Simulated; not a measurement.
# A ladder of settings on 2H-TaSe2 hexagonal flake, bare edges (36 atoms)

One fixed geometry of 2H-TaSe2 hexagonal flake, bare edges (36 atoms) is solved on a ladder of settings. A setting counts as converged where the r.m.s. difference of forces stays under 1 % of the r.m.s. force.

Main program and level: unnamed code; Kohn-Sham DFT, PBE, PAW (set soft_2, large core), plane waves.

This is a report of a sequence of runs, with most program output left out.

## (1) Starting point

The cell holds 36 atoms: 24 Se and 12 Ta. Its edges and angles: a = 19.902 Å, b = 20.290 Å, c = 13.340 Å, α = 90.0°, β = 90.0°, γ = 90.0°. It derives from TaSe2 (2H-TaSe2). 2H-TaSe2 (a = 3.43 Å), rectangular cell with x along the armchair direction; hexagon of inner radius 6 Å, 10 Å of vacuum; not relaxed, displaced by a Gaussian of 0.02 Å. Vacuum lies along a, b and c.

What the set-up can't give: Beside vacuum, support functions can miss their usual error bounds without a warning. The main run has no spin polarisation, so any moments at edges, vacancies or dangling bonds can't form in it. No spin–orbit coupling is included, so levels derived from the heavy atoms are approximate.

## (2) Plane-wave single point

This run is the reference for what follows, at a cutoff of 420 eV.

The input, input.yaml:

```yaml
crystal:
  lattice:
    - [19.90156, 0.0, 0.0]
    - [0.0, 20.29, 0.0]
    - [0.0, 0.0, 13.34]
  atoms:
    - { symbol: Se, position: [0.44921, 0.247, 0.62425] }
    - { symbol: Se, position: [0.44864, 0.24616, 0.37535] }
    - { symbol: Ta, position: [0.25365, 0.41574, 0.4986] }
    - { symbol: Se, position: [0.29958, 0.33067, 0.62559] }
    - { symbol: Se, position: [0.30024, 0.33144, 0.37237] }
    - { symbol: Ta, position: [0.40104, 0.33148, 0.49912] }
    - { symbol: Se, position: [0.44967, 0.416, 0.62611] }
    - { symbol: Se, position: [0.44959, 0.41448, 0.37714] }
[... 24 atom lines left out ...]
    - { symbol: Ta, position: [0.5493, 0.75179, 0.49854] }
    - { symbol: Se, position: [0.59996, 0.6674, 0.625] }
    - { symbol: Se, position: [0.60014, 0.67017, 0.37453] }
    - { symbol: Ta, position: [0.70172, 0.66925, 0.49851] }
kpoints:
  mp_grid: { grid: [1, 1, 1] }
hamiltonian:
  xc: pbe
  pseudopotentials: { kind: paw, core: large }
scf:
  occupations: { method: gaussian, width: 0.05 }
output:
  forces: true
  populations: true
  dos:
    method: { smearing: { sigma: 0.08 } }
    de: 0.1
    projected: { site_lists: { Se: [Se], Ta: [Ta] } }
  eigenvalues: true
  write_density: true
  write_potential: true
  volumetric_format: npy
  elf: true
```

Run with:

```sh
> dft run input.yaml --threads 8 --pin off --max-ram 15872MiB --backend cpu --events-out ev --progress --plain --runs-dir out
```

The job ended after 34 s (8 threads of Arm Neoverse V1, shared host; peak memory 3.8 GiB).

The program notes that potentials were chosen by core size and the exchange-correlation potential is rough where the density is thin.

Numbers from this run:

```yaml
free_energy: -181071.7850 eV
free_energy_per_atom: -5029.7718 eV/atom
scf_cycles: 21
r_m_s_force_component: 1.012 eV/Å
longest_force: 3.889 eV/Å
fermi_energy: -2.681 eV
levels_partly_filled_by_over_2_per_cent: 4
spilling_of_the_projection: 0.007721
```

The r.m.s. force component of 1.0 eV/Å sets the scale for the differences below.

## (3) Accuracy low

The program's preset is set to low. The cutoff stays at 420 eV, so this doesn't test the plane-wave basis.

Changes to input.yaml since step 2:

```diff
@@ -22,5 +22,2 @@
   eigenvalues: true
-  write_density: true
-  write_potential: true
-  volumetric_format: npy
-  elf: true
+accuracy: low
```

It took 32 s on 8 threads; peak memory 3.8 GiB.

Forces differ from the reference by 0.001 meV/Å r.m.s., 1.0e-4 % of their size. The change had no effect here: energy, forces and cycles are those of the reference.

## (4) Own harder PAW set (580 eV)

The potentials are swapped, which tests an error that a higher cutoff doesn't remove. The valence count goes from 300 to 708 electrons, so the frozen core changes too. Besides, the cutoff goes from 420 to 580 eV.

This step: Kohn-Sham DFT, PBE, PAW (dft set), plane waves.

input.yaml, the sections that differ from step 3:

```yaml
hamiltonian:
  xc: pbe
  pseudopotentials: { kind: paw, source: dft }
output:
  forces: true
  populations: true
  dos:
    method: { smearing: { sigma: 0.15 } }
    de: 0.1
    projected: { site_lists: { Se: [Se], Ta: [Ta] } }
  eigenvalues: true
# crystal, kpoints, scf: as in step 3
# accuracy: removed
```

The job ended after 1.8 min (8 threads; peak memory 9.6 GiB; 14 min of CPU time).

Keys that differ from the reference: hamiltonian.pseudopotentials.core removed and hamiltonian.pseudopotentials.source = "dft".

Forces differ from the reference by 4.5 meV/Å r.m.s., 0.45 % of their size. It took 1.8 min and 22 cycles; the reference's time can't be set against it, since the two runs asked for unlike analyses.

## (5) Functional PBEsol

PBEsol restores the gradient expansion of exchange for slowly varying densities and usually gives shorter bonds in solids than PBE.

This step: Kohn-Sham DFT, PBEsol, PAW (set soft_2, large core), plane waves.

Changes to input.yaml since step 4:

```diff
@@ -10,4 +10,4 @@
 hamiltonian:
-  xc: pbe
-  pseudopotentials: { kind: paw, source: dft }
+  xc: pbesol
+  pseudopotentials: { kind: paw, core: large }
 scf:
```

It took 32 s on 8 threads; peak memory 3.8 GiB.

Forces differ from the reference by 220 meV/Å r.m.s., 22 % of their size.

## (6) Cutoff 600 eV

A higher cutoff tests whether the basis of the reference is converged. It goes from 420 to 600 eV.

This step: Kohn-Sham DFT, PBE, PAW (set soft_2, large core), plane waves.

Changes to input.yaml since step 5:

```diff
@@ -10,3 +10,3 @@
 hamiltonian:
-  xc: pbesol
+  xc: pbe
   pseudopotentials: { kind: paw, core: large }
@@ -22 +22,3 @@
   eigenvalues: true
+basis:
+  ecutwfc: "600 eV"
```

Run time: 52 s. Hardware: 8 threads; peak memory 6.3 GiB; 6.6 min of CPU time.

Forces differ from the reference by 0.19 meV/Å r.m.s., 0.018 % of their size, well within a tolerance of 1 %; the energy by -0.67 meV/atom. It took 52 s and 21 cycles; the reference's time can't be set against it, since the two runs asked for unlike analyses.

## (7) Support functions medium

The cell is solved in localised support functions.

This step: Kohn-Sham DFT, PBE, PAW (set soft_2, large core), localised support functions (medium).

input.yaml, the sections that differ from step 6:

```yaml
scf:
  occupations: { method: gaussian, width: 0.05 }
  eigensolver: { kind: { support_functions: { accuracy: medium } } }
  mixing: { beta: 0.4 }
  max_iter: 150
output:
  forces: true
  populations: true
  dos:
    method: { smearing: { sigma: 0.1 } }
    de: 0.1
    projected: { site_lists: { Se: [Se], Ta: [Ta] } }
  eigenvalues: true
# crystal, kpoints, hamiltonian: as in step 6
# basis: removed
```

Elapsed: 2 min, on 8 threads; peak memory 5.5 GiB; 15 min of CPU time.

The program notes that the band table was not solved further than the SCF left it and it switched symmetry off. Further notices: vacuum switching off with vacuum.

Keys that differ from the reference: support_functions.accuracy = "medium", scf.max_iter = 150 and scf.mixing.beta = 0.4.

Forces differ from the reference by 0.13 meV/Å r.m.s., 0.013 % of their size, well within a tolerance of 1 %; the energy by -0.73 meV/atom. It took 2 min and 25 cycles; the reference's time can't be set against it, since the two runs asked for unlike analyses.

## (8) Functional RPBE

This functional strengthens the gradient correction of exchange, which tends to weaken binding against PBE.

This step: Kohn-Sham DFT, RPBE, PAW (set soft_2, large core), plane waves.

input.yaml, the sections that differ from step 7:

```yaml
hamiltonian:
  xc: rpbe
  pseudopotentials: { kind: paw, core: large }
scf:
  occupations: { method: gaussian, width: 0.05 }
output:
  forces: true
  populations: true
  dos:
    method: { smearing: { sigma: 0.08 } }
    de: 0.1
    projected: { site_lists: { Se: [Se], Ta: [Ta] } }
  eigenvalues: true
# crystal, kpoints: as in step 7
```

Run time: 31 s. Hardware: 8 threads; peak memory 3.8 GiB; 3.9 min of CPU time.

Forces differ from the reference by 117 meV/Å r.m.s., 12 % of their size.

## (9) Another try, on a changed input

The input is spoilt on purpose; the run shows how that looks.

This step: Kohn-Sham DFT, PBE, PAW (set soft_2, large core), plane waves.

input.yaml, the sections that differ from step 8:

```yaml
hamiltonian:
  xc: pbe
  pseudopotentials: { kind: paw, core: large }
scf:
  occupations: { method: gaussian, width: 0.05 }
  mixing: { algorithm: broyden, beta: 1.5, ndim: 1, preconditioner: none }
  max_iter: 50
output:
  forces: true
# crystal, kpoints: as in step 8
```

It took 0.01 s on 8 threads; peak memory 0.37 GiB.

The run ended with an error.

The program's message: “Error: invalid value for `scf.mixing.beta`: must be finite and in (0, 1]; got 1.5”

The fault in the input: mixing far too strong (scf.mixing). The fix is to take out scf.mixing.

## (10) Cost against change

Differences are against the plane-wave reference (Kohn-Sham DFT, PBE, PAW (set soft_2, large core), plane waves), whose r.m.s. force component is 1.01 eV/Å. Energies are set beside the reference only for runs with its functional, potentials and electron count. Times are for 8 threads of Arm Neoverse V1, shared host. The reference's time includes ELF and grids, which some other runs skip.

| run | Δ force, r.m.s. (meV/Å) | share of r.m.s. force (%) | Δ energy (meV/atom) | cycles | time | host memory (GiB) |
| --- | --- | --- | --- | --- | --- | --- |
| reference | - | - | - | 21 | 34 s | 3.8 |
| accuracy low | 0.001 | 1.0e-4 | 0 | 21 | 32 s | 3.8 |
| own harder PAW set (580 eV) | 4.51 | 0.446 | - | 22 | 1.8 min | 9.6 |
| functional PBEsol | 220 | 21.7 | - | 21 | 32 s | 3.8 |
| cutoff 600 eV | 0.187 | 0.0184 | -0.670 | 21 | 52 s | 6.3 |
| support functions medium | 0.131 | 0.0129 | -0.730 | 25 | 2 min | 5.5 |
| functional RPBE | 117 | 11.6 | - | 20 | 31 s | 3.8 |

## (11) What the reference run shows

With the settings judged, the reference run is read for its physics.

Neighbours are counted within 3.02 Å (Se-Ta).

Length of the force by element and coordination:

| element | coordination | atoms | mean length of the force (eV/Å) | spread | least | most |
| --- | --- | --- | --- | --- | --- | --- |
| Se | all | 24 | 1.01 | 0.291 | 0.411 | 1.65 |
| Se | 2 | 12 | 0.993 | 0.0862 | 0.897 | 1.15 |
| Se | 3 | 12 | 1.03 | 0.402 | 0.411 | 1.65 |
| Ta | all | 12 | 2.13 | 1.57 | 0.173 | 3.89 |
| Ta | 4 | 6 | 3.69 | 0.151 | 3.49 | 3.89 |
| Ta | 6 | 6 | 0.571 | 0.251 | 0.173 | 1.00 |

Löwdin charges by element and coordination (they lack the spilled electrons, 0.064 e an atom on average):

| element | coordination | atoms | mean charge (e) | spread | least | most |
| --- | --- | --- | --- | --- | --- | --- |
| Se | all | 24 | -0.239 | 0.0637 | -0.316 | -0.157 |
| Se | 2 | 12 | -0.302 | 0.0076 | -0.316 | -0.290 |
| Se | 3 | 12 | -0.176 | 0.0112 | -0.192 | -0.157 |
| Ta | all | 12 | 0.672 | 0.0573 | 0.596 | 0.762 |
| Ta | 4 | 6 | 0.662 | 0.0036 | 0.656 | 0.669 |
| Ta | 6 | 6 | 0.681 | 0.0798 | 0.596 | 0.762 |

Density of states as counts of states in windows of 1 eV (from the Fermi level), total and the larger projections:

| from (eV) | to (eV) | total | Se p | Ta d | Ta s | Se s |
| --- | --- | --- | --- | --- | --- | --- |
| -14 | -13 | 10.9 | 0.3 | 0.5 | 1.5 | 8.4 |
| -13 | -12 | 24.0 | 0.5 | 2.1 | 1.1 | 20.2 |
| -12 | -11 | 11.7 | 0.1 | 1.3 | 0.0 | 10.3 |
| -11 | -6 | 0.0 | 0.0 | 0.0 | 0.0 | 0.0 |
| -6 | -5 | 8.0 | 5.2 | 1.4 | 0.9 | 0.4 |
| -5 | -4 | 29.8 | 19.7 | 6.1 | 2.1 | 1.4 |
| -4 | -3 | 26.9 | 18.4 | 6.5 | 0.6 | 0.8 |
| -3 | -2 | 33.6 | 23.1 | 9.2 | 0.3 | 0.5 |
| -2 | -1 | 33.7 | 25.5 | 7.0 | 0.2 | 0.4 |
| -1 | 0 | 25.6 | 13.3 | 10.8 | 0.8 | 0.2 |
| 0 | 1 | 20.3 | 3.9 | 13.2 | 1.8 | 0.2 |
| 1 | 2 | 22.2 | 4.1 | 15.5 | 1.3 | 0.1 |

The curve was stored every 0.10 eV, coarse against its broadening of 0.08 eV, so these counts are rough.

Between -26 and -14 eV lie 1 more states.

The stored curve holds about 206 of the 300 electrons; the rest, give or take the few that broadening carries across the Fermi level, lie in deeper levels below its range.

The levels nearest the highest filled one (over half full), pooled over k-points and spins:

| level less the highest filled one (eV) | occupation |
| --- | --- |
| -0.242 | 2 |
| -0.2 | 2 |
| -0.187 | 2 |
| -0.068 | 1.99 |
| -0.0105 | 1.59 |
| 0 | 1.41 |
| 0.0206 | 0.961 |
| 0.0905 | 0.043 |
| 0.113 | 0.008 |
| 0.163 | 0 |
| 0.451 | 0 |
| 0.462 | 0 |

Electrostatic potential energy in the ac plane at fractional y = 0.330, with atoms of Se and Ta within 0.2 Å of it. With pseudopotentials it is smooth inside the atoms' cores, unlike the true potential.

Values in eV, 13 rows by 16 columns, each cell a mean:
```
  2   2   2   2   2   2   3   3   3   3   2   2   2   2   2   2
  2   2   2   2   2   3   3   3   3   3   2   2   2   2   2   2
  2   2   2   2   2   3   3   3   3   3   2   2   2   2   2   2
  2   2   2   2   2  -1  -2   2   2   2   2  -2  -3   2   2   2
  2   2   2   2   1 -36 -46  -1   1   1   0 -37 -46  -2   0   1
  2   2   2   1   1 -19 -25 -15 -20  -2   0 -19 -25 -16 -19  -2
  2   2   2   1   0   0  -3 -40 -50  -6   0  -2  -5 -42 -49  -7
  2   2   2   1   1 -25 -34 -10 -12  -1   0 -30 -35 -12 -13  -1
  2   2   2   2   1 -30 -39  -1   1   1   0 -31 -35  -1   1   1
  2   2   2   2   2   1   1   2   3   2   2   1   0   2   2   2
  2   2   2   2   2   3   3   3   3   3   2   2   2   2   2   2
  2   2   2   2   2   2   3   3   3   3   2   2   2   2   2   2
  2   2   2   2   2   2   3   3   3   2   2   2   2   2   2   2
```
Columns run along a (16.0 Å, from fractional 0.00 to 0.80 of the cell; values clipped at the 3rd and 97th percentile), rows up along c (13.3 Å). Atoms in or near the plane, at fractional coordinates: Se at (0.30, 0.63), Se at (0.30, 0.37), Ta at (0.40, 0.50), Se at (0.60, 0.63), Se at (0.60, 0.38), Ta at (0.70, 0.50).

ELF in the ac plane at fractional y = 0.330, with atoms of Se and Ta within 0.2 Å of it. It is the smooth field of the valence electrons, not physical close to the nuclei.

Values, 13 rows by 16 columns, each cell a mean:
```
0.00 0.00 0.00 0.00 0.00 0.00 0.00 0.00 0.00 0.00 0.00 0.00 0.00 0.00 0.00 0.00
0.00 0.00 0.00 0.00 0.00 0.02 0.02 0.00 0.00 0.00 0.00 0.01 0.01 0.00 0.00 0.00
0.00 0.00 0.00 0.00 0.05 0.22 0.26 0.03 0.00 0.00 0.01 0.18 0.23 0.03 0.01 0.02
0.00 0.00 0.00 0.03 0.28 0.73 0.79 0.22 0.02 0.03 0.09 0.73 0.80 0.23 0.06 0.14
0.00 0.00 0.01 0.11 0.57 0.62 0.51 0.45 0.13 0.10 0.22 0.60 0.51 0.50 0.22 0.38
0.00 0.00 0.01 0.10 0.53 0.70 0.63 0.43 0.32 0.15 0.26 0.63 0.60 0.45 0.35 0.26
0.00 0.01 0.02 0.06 0.20 0.34 0.32 0.50 0.54 0.24 0.42 0.36 0.28 0.48 0.54 0.11
0.00 0.00 0.01 0.11 0.58 0.69 0.59 0.43 0.24 0.14 0.25 0.60 0.57 0.45 0.29 0.33
0.00 0.00 0.01 0.10 0.53 0.69 0.60 0.43 0.11 0.09 0.22 0.68 0.65 0.44 0.22 0.36
0.00 0.00 0.00 0.02 0.22 0.65 0.73 0.18 0.02 0.02 0.06 0.63 0.69 0.15 0.05 0.11
0.00 0.00 0.00 0.00 0.04 0.16 0.19 0.02 0.00 0.00 0.00 0.10 0.13 0.01 0.01 0.02
0.00 0.00 0.00 0.00 0.00 0.01 0.01 0.00 0.00 0.00 0.00 0.00 0.00 0.00 0.00 0.00
0.00 0.00 0.00 0.00 0.00 0.00 0.00 0.00 0.00 0.00 0.00 0.00 0.00 0.00 0.00 0.00
```
Columns run along a (16.0 Å, from fractional 0.00 to 0.80 of the cell), rows up along c (13.3 Å). Atoms in or near the plane, at fractional coordinates: Se at (0.30, 0.63), Se at (0.30, 0.37), Ta at (0.40, 0.50), Se at (0.60, 0.63), Se at (0.60, 0.38), Ta at (0.70, 0.50).

Mean Löwdin charges: Se -0.24, Ta +0.67 e (they miss 0.77 % of the electrons, so they add up to more than the cell's charge). Just under the Fermi level the largest share is Se p (54 % of the projected weight), just over it Ta d (60 % of the projected weight).

## (12) Distances and neighbours

Bonds and neighbours are counted at the geometry of the runs.

Normalised to the volume that the atoms fill. g(r), total and by pair (bins of 0.2 Å):

| r (Å) | total | Se-Se | Se-Ta | Ta-Ta |
| --- | --- | --- | --- | --- |
| 2.50 | 3.24 | 0.00 | 7.30 | 0.00 |
| 2.70 | 1.13 | 0.00 | 2.54 | 0.00 |
| 2.90 | 0.00 | 0.00 | 0.00 | 0.00 |
| 3.10 | 0.00 | 0.00 | 0.00 | 0.00 |
| 3.30 | 0.96 | 1.76 | 0.00 | 1.54 |
| 3.50 | 2.55 | 3.88 | 0.00 | 7.45 |
| 3.70 | 0.00 | 0.00 | 0.00 | 0.00 |
| 3.90 | 0.00 | 0.00 | 0.00 | 0.00 |
| 4.10 | 0.00 | 0.00 | 0.00 | 0.00 |
| 4.30 | 1.10 | 0.00 | 2.50 | 0.00 |
| 4.50 | 0.00 | 0.00 | 0.00 | 0.00 |
| 4.70 | 0.77 | 1.74 | 0.00 | 0.00 |
| 4.90 | 0.25 | 0.56 | 0.00 | 0.00 |
| 5.10 | 0.00 | 0.00 | 0.00 | 0.00 |
| 5.30 | 0.00 | 0.00 | 0.00 | 0.00 |
| 5.50 | 1.16 | 0.00 | 2.62 | 0.00 |
| 5.70 | 0.00 | 0.00 | 0.00 | 0.00 |
| 5.90 | 0.61 | 0.90 | 0.00 | 1.87 |
| 6.10 | 0.01 | 0.03 | 0.00 | 0.00 |
| 6.30 | 0.00 | 0.00 | 0.00 | 0.00 |
| 6.50 | 0.00 | 0.00 | 0.00 | 0.00 |
| 6.70 | 0.12 | 0.26 | 0.00 | 0.00 |
| 6.90 | 0.57 | 1.00 | 0.00 | 1.12 |
| 7.10 | 0.00 | 0.00 | 0.00 | 0.00 |
| 7.30 | 0.44 | 0.00 | 0.98 | 0.00 |
| 7.50 | 0.03 | 0.06 | 0.00 | 0.00 |
| 7.70 | 0.18 | 0.39 | 0.00 | 0.00 |
| 7.90 | 0.00 | 0.00 | 0.00 | 0.00 |

Bonds by pair of elements; cutoffs follow the first minimum of g(r), held within bounds set by covalent radii, and pairs that aren't listed don't count as bonded:

| pair A-B | cutoff (Å) | bonds | mean length (Å) | spread (Å) | shortest (Å) | B about A | A about B |
| --- | --- | --- | --- | --- | --- | --- | --- |
| Se-Ta | 3.02 | 60 | 2.59 | 0.024 | 2.53 | 2.5 | 5 |

How many atoms have how many bonded neighbours:

| element | mean | 2 | 3 | 4 | 6 |
| --- | --- | --- | --- | --- | --- |
| Se | 2.5 | 12 | 12 | 0 | 0 |
| Ta | 5 | 0 | 0 | 6 | 6 |

Counting bonds as in the table, 50 % of Se atoms have 2 and as many 3 and 50 % of Ta atoms have 4 and as many 6 bonded neighbours.

The surroundings of Ta36, which bears the longest force, nearest first, numbered as they follow in the input and with coordinates relative to it.

| atom | x | y | z | distance (Å) | bonds | Löwdin charge (e) | Fx | Fy | Fz (eV/Å) |
| --- | --- | --- | --- | --- | --- | --- | --- | --- | --- |
| Ta36 | 0.00 | 0.00 | 0.00 | 0.00 | 4 | 0.67 | -0.89 | -3.78 | -0.09 |
| Se32 | 0.99 | -1.68 | -1.67 | 2.57 | 2 | -0.32 | -0.16 | 0.97 | 0.30 |
| Se31 | 0.93 | -1.73 | 1.68 | 2.59 | 2 | -0.30 | 0.13 | 1.06 | 0.07 |
| Se35 | -2.02 | 0.02 | -1.65 | 2.61 | 3 | -0.17 | 0.69 | 0.99 | -0.31 |
| Se34 | -2.03 | -0.04 | 1.69 | 2.64 | 3 | -0.18 | 0.84 | 1.40 | 0.21 |
| Ta30 | -0.01 | -3.44 | 0.02 | 3.44 | 6 | 0.76 | -0.28 | 0.20 | -0.24 |
| Ta27 | -3.00 | -1.72 | 0.02 | 3.46 | 6 | 0.60 | 0.05 | 0.58 | -0.02 |
| Ta33 | -3.03 | 1.67 | 0.00 | 3.47 | 4 | 0.66 | -2.59 | -2.33 | 0.22 |

The column of bonds counts only the pairs Se-Ta within 3.02 Å; other neighbours, such as metal atoms beside each other in a compound, aren't counted, and periodic images can show an atom twice.

## (13) Results

| Property | Result |
| --- | --- |
| free energy per atom | -5029.7718 eV/atom |
| r.m.s. force component | 1.012 eV/Å |
| wall time of the 7 DFT runs | 6.8 min |

What this shows: Tightening the reference moves its forces by 0.018 % with a cutoff of 600 eV, within the tolerance. Of the other numerical variants, support functions medium (0.013 %) stays within 1 % of the reference. Accuracy low had no effect here: forces stay within 0.002 meV/Å and the energy within 0.002 meV/atom. Among the changes of functional, dispersion, potentials or spin set against this reference, functional PBEsol moves the forces most, by 220 meV/Å r.m.s. (22 %). At 36 atoms the run with support functions medium takes roughly 3.5 times the time of plane waves (whose run also made extra analyses, so the like-for-like ratio is larger), in 25 SCF cycles against 21. Differences between support functions and plane waves include what basis error the plane-wave run still has.

4 levels are partly filled, by over 2 % (at Γ alone): at this level the cell shows no clear gap. Levels of broken or missing bonds inside a gap of the host would look the same. Counting bonds as in the table, 50 % of Se atoms have 2 and as many 3 and 50 % of Ta atoms have 4 and as many 6 bonded neighbours.

What to keep in mind: The geometry was built by rule, was displaced at random and isn't relaxed at this level: its force components are 1.0 eV/Å r.m.s.

[Logs are printed without paths, hosts, clocks, repeated set-up lines and the standing remarks that a program may print on its own settings, such as how far it seeks lower states.]

[Hosts, paths, dates, database ids (printed as entryN), source tags and the programs' standing remarks are cut or masked in the printed files.]
